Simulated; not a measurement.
**W, the end x = 1 of the bcc Mo-W line (54 atoms): geometry optimisation**

Wanted: the relaxed structure of W, the end x = 1 of the bcc Mo-W line (54 atoms) and its electronic structure.

Main program and level: unnamed code; Kohn-Sham DFT, PBE, PAW (set soft_2), plane waves.

## 1. The starting structure

The cell holds 54 atoms: 54 W. Its edges and angles: a = 9.555 Å, b = 9.555 Å, c = 9.555 Å, α = 90.0°, β = 90.0°, γ = 90.0°. It derives from W. Bcc Mo-W: 54 atoms, 54 of 54 Mo sites given to W at random, cell and internal coordinates interpolated linearly between the end members (Vegard's rule); not relaxed, displaced by a Gaussian of 0.02 Å. Lattice constants are starting values near those of PBE.

Before any run, some limits are plain. The host structure and its lattice constant were typed by rule, without a check against the phase diagram. No spin–orbit coupling is included, so levels derived from the heavy atoms are approximate.

## 2. Single point at the start

A single point comes first, to see the forces before anything moves.

input.yaml reads:

```yaml
crystal:
  lattice:
    - [9.555, 0.0, 0.0]
    - [0.0, 9.555, 0.0]
    - [0.0, 0.0, 9.555]
  atoms:
    - { symbol: W, position: [0.0034, 0.99872, 0.99889] }
    - { symbol: W, position: [0.16442, 0.16848, 0.16185] }
    - { symbol: W, position: [0.00365, 0.99841, 0.334] }
    - { symbol: W, position: [0.16614, 0.16973, 0.49569] }
    - { symbol: W, position: [0.99933, 0.9992, 0.66904] }
    - { symbol: W, position: [0.16436, 0.16631, 0.8315] }
    - { symbol: W, position: [9.0e-05, 0.33455, 0.9977] }
    - { symbol: W, position: [0.16906, 0.50189, 0.16772] }
    - { symbol: W, position: [0.00189, 0.3319, 0.33308] }
    - { symbol: W, position: [0.16471, 0.49944, 0.50111] }
    - { symbol: W, position: [0.99855, 0.3325, 0.66523] }
    - { symbol: W, position: [0.1649, 0.49859, 0.83331] }
    - { symbol: W, position: [0.99766, 0.66716, 0.00347] }
    - { symbol: W, position: [0.16822, 0.83293, 0.16481] }
    - { symbol: W, position: [0.99844, 0.67021, 0.33344] }
    - { symbol: W, position: [0.16533, 0.83373, 0.5044] }
    - { symbol: W, position: [0.00025, 0.66796, 0.66729] }
    - { symbol: W, position: [0.16593, 0.83094, 0.8326] }
    - { symbol: W, position: [0.3329, 0.00123, 0.00176] }
    - { symbol: W, position: [0.50195, 0.16726, 0.16852] }
    - { symbol: W, position: [0.33175, 0.00262, 0.33441] }
    - { symbol: W, position: [0.49938, 0.16769, 0.49984] }
    - { symbol: W, position: [0.3357, 0.00318, 0.67124] }
    - { symbol: W, position: [0.49708, 0.16364, 0.83228] }
    - { symbol: W, position: [0.33367, 0.33517, 0.00066] }
    - { symbol: W, position: [0.49577, 0.49936, 0.1684] }
    - { symbol: W, position: [0.33381, 0.33493, 0.33287] }
    - { symbol: W, position: [0.49958, 0.50039, 0.50086] }
    - { symbol: W, position: [0.33375, 0.33358, 0.66526] }
    - { symbol: W, position: [0.50079, 0.50025, 0.8357] }
    - { symbol: W, position: [0.33584, 0.66705, 0.99921] }
    - { symbol: W, position: [0.49866, 0.83422, 0.16683] }
    - { symbol: W, position: [0.33261, 0.66676, 0.33204] }
    - { symbol: W, position: [0.50146, 0.8324, 0.50256] }
    - { symbol: W, position: [0.33418, 0.66791, 0.66437] }
    - { symbol: W, position: [0.50035, 0.83488, 0.83134] }
    - { symbol: W, position: [0.66611, 7.0e-05, 0.99713] }
    - { symbol: W, position: [0.83399, 0.16844, 0.16487] }
    - { symbol: W, position: [0.6674, 0.99725, 0.33325] }
    - { symbol: W, position: [0.82995, 0.16901, 0.50086] }
    - { symbol: W, position: [0.66662, 0.99838, 0.66933] }
    - { symbol: W, position: [0.83745, 0.16278, 0.83592] }
    - { symbol: W, position: [0.67007, 0.33404, 0.99749] }
    - { symbol: W, position: [0.83514, 0.49962, 0.1654] }
    - { symbol: W, position: [0.66409, 0.33449, 0.33499] }
    - { symbol: W, position: [0.83203, 0.50109, 0.4976] }
    - { symbol: W, position: [0.66835, 0.33343, 0.66628] }
    - { symbol: W, position: [0.83312, 0.50182, 0.8349] }
    - { symbol: W, position: [0.66777, 0.66695, 0.00016] }
    - { symbol: W, position: [0.83463, 0.83382, 0.1681] }
    - { symbol: W, position: [0.66602, 0.66157, 0.33551] }
    - { symbol: W, position: [0.83791, 0.83426, 0.49979] }
    - { symbol: W, position: [0.66638, 0.66642, 0.6667] }
    - { symbol: W, position: [0.83098, 0.83225, 0.83125] }
kpoints:
  mp_grid: { grid: [2, 2, 2] }
hamiltonian:
  xc: pbe
scf:
  occupations: { method: fermi_dirac, width: 0.1 }
output:
  forces: true
```

Launch:

```
dft run input.yaml --threads 6 --pin off --max-ram 102400MiB --backend cuda --events-out ev --progress --plain --runs-dir out
```

Numbers of over 12 decimals in the logs are rounded to 6 here.

The log of the run:

```text
Engine: dft, x86_64-unknown-linux-gnu
Pseudopotentials: kind: paw
Pseudopotential: W, paw, valence charge 14, recommended cutoff 420 eV (normal), W.paw
[... 5 lines on functional and potentials left out ...]
concurrent solve slots: 4 of 6 are kept, ahead of what memory takes: no pass of the eigensolver takes more rounds on 4
device memory: the entry about to start is reckoned to put 12.9 GiB on a device that reports 65.5 GiB free
GPU FFT provider: cuFFT
GPU libraries: cuBLAS 13.8.2, cuFFT 12.4.0, cuSOLVER 12.3.4
Crystal: 54 atoms, lattice volume = 872.353 Å³
Basis set: ecut = 420 eV, 17071 PW (Γ), exchange–correlation on 128×128×128 points (8 copies of the dense FFT grid, shifted against one another)
Bands: 454, of which v1, the nominal top of the filled ones, is band 378 counted from 1 (377 counted from 0)
Symmetry: 1 space group operations
Space group: P1 (ITA 1), of the structure as read, at distance tolerance 9.6e-5 Å
k-points: 8
[... 3 lines on functional and potentials left out ...]
Initial density: superposition of atomic densities (neutral atoms: chi_scale 0, normalization atom), corrected by the library's trained network
Initial wavefunctions: pseudopotential atomic-orbital guess
GPU buffer pool allocated for 262144 grid points (all kernels)
GPU transforms: local potential and band sums: pruned to the plane-wave sphere, on 64×64×64
Functional: x = pbe(κ = 0.804, μ = 0.219515), c = pbe(β = 0.066725)
SCF iter   1: F=—  HF=-560781.024032 eV  |F-HF|=—  |Δ(HF+E_count)|=         —  Δρ=1.94e-3  dr2=2.26e-2  ethr=1.77e-3  ⟨swp⟩=4.1  Hψ=13079  notcnv=0
preconditioner: auto → Kerker (q_TF=auto, 2.664 Å⁻¹)  [metal: Δε(μ)=0.010 eV  Ē_g=5.081 eV  σ=0.100 eV  W_gap=0.03  n_scr=256 (ndim 8)  ℏωp=22.6 eV  f_vac=0.000  D(μ)=20.90/eV (n_scr^D=146)]
SCF iter   2: F=—  HF=-560781.016684 eV  |F-HF|=—  |Δ(HF+E_count)|=   7.35e-3  Δρ=1.12e-3  dr2=7.94e-3  ethr=2.99e-6  ⟨swp⟩=2.0  Hψ=7330  notcnv=0
SCF iter   3: F=—  HF=-560781.021542 eV  |F-HF|=—  |Δ(HF+E_count)|=   4.86e-3  Δρ=1.29e-4  dr2=7.52e-5  ethr=1.05e-6  ⟨swp⟩=2.0  Hψ=6015  notcnv=0
SCF iter   4: F=—  HF=-560781.023418 eV  |F-HF|=—  |Δ(HF+E_count)|=   1.88e-3  Δρ=2.74e-5  dr2=1.12e-5  ethr=9.95e-9  ⟨swp⟩=2.0  Hψ=6436  notcnv=0
SCF iter   5: F=—  HF=-560781.023417 eV  |F-HF|=—  |Δ(HF+E_count)|=   8.22e-7  Δρ=5.63e-6  dr2=8.92e-7  ethr=1.48e-9  ⟨swp⟩=2.0  Hψ=4753  notcnv=0
SCF iter   6: F=-560781.023417 eV  HF=-560781.023417 eV  |F-HF|=2.05e-8  |Δ(HF+E_count)|=   1.28e-7  Δρ=9.31e-7  dr2=2.38e-8  ethr=1.32e-11  ⟨swp⟩=4.0  Hψ=11072  notcnv=0
SCF 1 converged in 6 iterations: F = -560781.023417 eV  dr2 = 2.38e-8
  greatest PAW one-centre occupation: 1.000 electrons in one spin orbital (limit 2), on the W atom at site 38 (counted from 0), in its partial waves of l = 0
SCF converged after 6 iterations
Free energy (F): -560781.023417 eV
Harris-Foulkes:  -560781.023417 eV  (|F-HF|=2.05e-8)
Internal energy: -560780.306770 eV  (E = F + TS)
E sigma→0 (E₀):  -560780.665094 eV
Entropy (-TS):   -0.716647 eV (-13.271 meV/atom)
Fermi energy:    22.156168 eV
--- Per-component energies (eV) ---
  E_band       = -4743.012535
  E_kinetic    = 24272.528873
  E_local      = -33078.594676  (includes V_loc(G=0)·N_el)
  E_nonlocal   = 16.683021
  E_hartree    = 11837.713265
  E_xc         = -14408.075582
  E_vxc        = -12885.810054  (∫ρ·V_xc dr)
  E_paw        = -462369.482626  (= ΣΔE_a)
  E_vpaw       = -6743.249699  (= ΣTr[D̂ρ^β])
  E_aug_tail   = -0.003402  (compensation charges beyond the density's cutoff)
  E_ewald      = -87051.075644
  E_smearing   = -0.716647  (= −TS)
  E_closure    = -0.000000  (closes the sum)
  Σ components = -560781.023417   (vs F -560781.023417, Δ=0.00e0)
--- Forces (eV/Å), atoms counted from 1 ---
  atom   1  W     -0.54241220     0.04264294     0.24927170
  atom   2  W      0.48110226    -0.18812892     0.57887875
  atom   3  W     -0.57560303     0.45921318    -0.13672747
  atom   4  W      0.04836866    -0.54247240     0.62937403
  atom   5  W      0.19558760     0.21304887    -0.45063921
  atom   6  W      0.44886847     0.12302012     0.06035024
  atom   7  W      0.14196629    -0.06020427     0.30297740
  atom   8  W     -0.51546623    -0.14577145    -0.13394066
  atom   9  W     -0.44761438     0.37342669    -0.23467082
  atom  10  W      0.21785347     0.26560669    -0.18653534
  atom  11  W      0.13194537     0.21526852     0.16105920
  atom  12  W      0.27251243     0.25782765    -0.03806711
  atom  13  W      0.52946234    -0.05174906    -0.56038391
  atom  14  W     -0.10039340     0.17410947     0.36545734
[...]
atom  53  W      0.14320709    -0.02640857    -0.00088064
  atom  54  W      0.35228891     0.03747286     0.47493155
  max |Σ_I F_I| component: 1.33e-6 eV/Å
```

Wall time 8.1 s (1 × NVIDIA H100 80GB HBM3 with 6 threads of AMD EPYC 7R13 (Zen 3), shared host); peak memory 1.2 GiB.

In the SCF lines HF is the Harris–Foulkes energy and dr2 the Hartree energy of the density residual, in eV; the loop may stop once dr2 is under the threshold and the program's other checks hold. Hψ counts applications of the Hamiltonian.

That memory is the host's; the program planned up to 12.9 GiB on the GPU.

Numbers from this run:

```yaml
free_energy: -560781.0234 eV
free_energy_per_atom: -10384.8338 eV/atom
scf_cycles: 6
r_m_s_force_component: 0.3467 eV/Å
longest_force: 1.104 eV/Å
fermi_energy: 22.16 eV
```

The r.m.s. force component of 0.35 eV/Å sets the starting point.

Length of the force by element:

| element | coordination | atoms | mean length of the force (eV/Å) | spread | least | most |
| --- | --- | --- | --- | --- | --- | --- |
| W | all | 54 | 0.554 | 0.233 | 0.127 | 1.10 |

## 3. Cell and atoms relaxed

The cell is relaxed with the atoms, since the starting lattice needn't suit this functional.

Changes to input.yaml since step 2:

```diff
@@ -15 +15,5 @@
   forces: true
+relax:
+  f_tol: 0.04
+  max_steps: 150
+  cell: {}
```

The log of the run:

```text
[...]
GPU FFT provider: cuFFT
GPU libraries: cuBLAS 13.8.2, cuFFT 12.4.0, cuSOLVER 12.3.4
Crystal: 54 atoms, lattice volume = 872.353 Å³
Basis set: ecut = 420 eV, 17071 PW (Γ), exchange–correlation on 128×128×128 points (8 copies of the dense FFT grid, shifted against one another)
Bands: 454, of which v1, the nominal top of the filled ones, is band 378 counted from 1 (377 counted from 0)
Symmetry: 1 space group operations
[...]
k-points: 8
[...]
GPU buffer pool allocated for 262144 grid points (all kernels)
[...]
SCF iter   1: F=—  HF=-560781.024032 eV  |F-HF|=—  |Δ(HF+E_count)|=         —  Δρ=1.94e-3  dr2=2.26e-2  ethr=1.77e-3  ⟨swp⟩=4.1  Hψ=13079  notcnv=0
[...]
SCF iter   6: F=-560781.023417 eV  HF=-560781.023417 eV  |F-HF|=2.03e-8  |Δ(HF+E_count)|=   1.28e-7  Δρ=9.31e-7  dr2=2.38e-8  ethr=1.32e-11  ⟨swp⟩=4.0  Hψ=11066  notcnv=0
SCF 1 converged in 6 iterations: F = -560781.023417 eV  dr2 = 2.38e-8
[...]
relax step   1: F+E_penalty+E_count = -560781.02341697 eV  Δ(F+E_penalty+E_count) = +0.000e0 eV  max|allowed force component| = 9.199e-1 eV/Å  Δτ_max = 0.0000 Å  P = -0.394 GPa  Ω = 872.353 Å³  (6 SCF iters, dr2 threshold 1.00e-7 eV, accepted)
[...]
relax step   2: F+E_penalty+E_count = -560779.39931283 eV  Δ(F+E_penalty+E_count) = +1.624e0 eV  max|allowed force component| = 1.940e0 eV/Å  Δτ_max = 0.1967 Å  P = +4.303 GPa  Ω = 861.103 Å³  energy of the carried Pulay correction = +5.316e-3 eV  (6 SCF iters, dr2 threshold 5.40e-6 eV, rejected (line search))
[...]
relax step   3: F+E_penalty+E_count = -560781.50599071 eV  Δ(F+E_penalty+E_count) = -4.826e-1 eV  max|allowed force component| = 8.875e-3 eV/Å  Δτ_max = 0.0598 Å  P = +0.048 GPa  Ω = 870.313 Å³  energy of the carried Pulay correction = +9.588e-4 eV  (9 SCF iters, accepted)
[...]
relax step   4: F+E_penalty+E_count = -560781.50611368 eV  Δ(F+E_penalty+E_count) = -1.230e-4 eV  max|allowed force component| = 2.544e-4 eV/Å  Δτ_max = 0.0010 Å  P = +0.001 GPa  Ω = 870.446 Å³  energy of the carried Pulay correction = +8.960e-4 eV  (6 SCF iters, dr2 threshold 4.55e-8 eV, accepted)
[...]
relax step   5: F+E_penalty+E_count = -560781.50522989 eV  Δ(F+E_penalty+E_count) = +8.838e-4 eV  max|allowed force component| = 2.528e-4 eV/Å  Δτ_max = 0.0000 Å  P = +0.001 GPa  Ω = 870.446 Å³  stress off target by 3.18e-3 GPa  SCF on the basis re-selected at this cell (its energy is not comparable with the rows above)  (7 SCF iters)
basis re-selected at this cell: Δ(F+E_penalty+E_count) = +8.838e-4 eV, ΔP = +0.000 GPa vs the last step (what re-selecting the basis moved, of the pressure what is left beyond the Pulay correction that the steps carried, after the strain that the cell walked since its last selection, [...]
SCF converged after 7 iterations
Free energy (F): -560781.505230 eV
[...]
Internal energy: -560780.792963 eV  (E = F + TS)
E sigma→0 (E₀):  -560781.149096 eV
Entropy (-TS):   -0.712267 eV (-13.190 meV/atom)
Fermi energy:    22.217353 eV
[...]
--- Forces (eV/Å), atoms counted from 1 ---
  atom   1  W     -0.00005506     0.00005032    -0.00003944
  atom   2  W     -0.00002847     0.00005454    -0.00010215
  atom   3  W      0.00012606     0.00006152    -0.00007076
  atom   4  W      0.00003697     0.00007729     0.00006761
  atom   5  W     -0.00012441    -0.00000102    -0.00009438
  atom   6  W      0.00020379     0.00011421     0.00000825
  atom   7  W     -0.00005881     0.00002891     0.00001036
  atom   8  W     -0.00008678    -0.00001562    -0.00007786
  atom   9  W      0.00006580     0.00000636     0.00009804
  atom  10  W     -0.00002778     0.00022185     0.00000111
  atom  11  W     -0.00018843    -0.00003526     0.00005727
  atom  12  W      0.00012296     0.00014440    -0.00002211
  atom  13  W      0.00002824     0.00008857     0.00002574
  atom  14  W     -0.00007541    -0.00000240     0.00013679
[...]
atom  53  W     -0.00015547     0.00003826     0.00005643
  atom  54  W      0.00005159    -0.00016040    -0.00001394
  max |Σ_I F_I| component: 1.08e-8 eV/Å
--- Stress (GPa, compression-positive) ---
       -0.000969       0.000056       0.000904
        0.000056       0.002708       0.001074
        0.000904       0.001074       0.000457
  P = ⅓ Tr σ = 0.0007 GPa (0.007 kbar)
--- Band table (eV; the first three rows and the last of 8) ---
[...]
--- Relaxed structure (4 steps of the walk, 3 accepted, 1 SCFs on fresh bases) ---
  F+E_penalty+E_count = -560781.50522989 eV   max|allowed force component| = 2.528e-4 eV/Å   (the final SCF, on the basis selected at the relaxed cell)
  cell:  # Å, volume = 870.4464 Å³
    - [9.548080, -1.8174381843497426e-6, -2.935761101410789e-5]
    - [-1.8174381843497426e-6, 9.547984, -3.4879538065135066e-5]
    - [-2.935761101410789e-5, -3.4879538065135066e-5, 9.548042]
  atoms:
    - { symbol: W, position: [6.641719958455138e-5, 1.000201, 1.000052] }
    - { symbol: W, position: [0.166733, 0.166867, 0.166720] }
    - { symbol: W, position: [6.503613009605247e-5, 1.000201, 0.333386] }
    - { symbol: W, position: [0.166733, 0.166867, 0.500052] }
[...]
- { symbol: W, position: [0.833399, 0.833536, 0.833386] }
```

Elapsed: 14 s, on 1 × NVIDIA H100 80GB HBM3 with 6 threads; peak memory 1.2 GiB.

That memory is the host's; the program planned up to 12.9 GiB on the GPU.

The program notes that the band table was not solved further than the SCF left it.

Step by step:

| step | energy less that of the first step (eV) | largest force component (eV/Å) | pressure (GPa) | volume (Å³) |
| --- | --- | --- | --- | --- |
| 1 | 0.0000 | 0.9199 | -0.39 | 872.35 |
| 2 | 1.6241 | 1.9399 | 4.30 | 861.10 |
| 3 | -0.4826 | 0.0089 | 0.05 | 870.31 |
| 4 | -0.4827 | 0.0003 | 0.00 | 870.45 |
| 5* | -0.4818 | 0.0003 | 0.00 | 870.45 |

Relaxation steps marked * repeat the geometry before them on a plane-wave basis chosen anew for their cell, so energy and pressure can jump there. Relaxation step 2 was tried and not accepted.

| cell as run | before | after | change |
| --- | --- | --- | --- |
| a (Å) | 9.555 | 9.548 | -0.1 % |
| b (Å) | 9.555 | 9.548 | -0.1 % |
| c (Å) | 9.555 | 9.548 | -0.1 % |
| volume (Å³/atom) | 16.15 | 16.12 | -0.2 % |

The atoms that moved most (Å, as changes of fractional coordinates times the final cell):

| atom | dx | dy | dz | length |
| --- | --- | --- | --- | --- |
| W42 | -0.039 | 0.039 | -0.024 | 0.060 |
| W23 | -0.022 | -0.028 | -0.043 | 0.056 |
| W51 | 0.007 | 0.051 | -0.020 | 0.055 |
| W2 | 0.022 | -0.015 | 0.046 | 0.054 |
| W4 | 0.006 | -0.027 | 0.042 | 0.050 |
| W26 | 0.041 | 0.008 | -0.016 | 0.045 |
| W52 | -0.043 | -0.007 | 0.002 | 0.044 |
| W16 | 0.013 | -0.002 | -0.042 | 0.044 |

The relaxation changed the energy by -8.92 meV/atom, and atoms moved by 0.031 Å r.m.s., 0.06 Å at most.

## 4. Local order after relaxation

Density 18.9 g/cm³, 16.12 Å³ an atom.

Pair distribution function in bins of 0.2 Å:

| r (Å) | total |
| --- | --- |
| 2.70 | 6.65 |
| 2.90 | 0.00 |
| 3.10 | 3.81 |
| 3.30 | 0.00 |
| 3.50 | 0.00 |
| 3.70 | 0.00 |
| 3.90 | 0.00 |
| 4.10 | 0.00 |
| 4.30 | 0.00 |
| 4.50 | 3.76 |
| 4.70 | 0.00 |
| 4.90 | 0.00 |
| 5.10 | 0.00 |
| 5.30 | 5.55 |
| 5.50 | 1.68 |
| 5.70 | 0.00 |
| 5.90 | 0.00 |
| 6.10 | 0.00 |
| 6.30 | 0.94 |
| 6.50 | 0.00 |
| 6.70 | 0.00 |
| 6.90 | 3.21 |
| 7.10 | 3.03 |
| 7.30 | 0.00 |
| 7.50 | 0.00 |
| 7.70 | 2.54 |
| 7.90 | 0.00 |

(Continued in part 2 of 2.)

[Logs are printed without paths, hosts, clocks, repeated set-up lines and the standing remarks that a program may print on its own settings, such as how far it seeks lower states.]

[Hosts, paths, dates, database ids (printed as entryN), source tags and the programs' standing remarks are cut or masked in the printed files.]
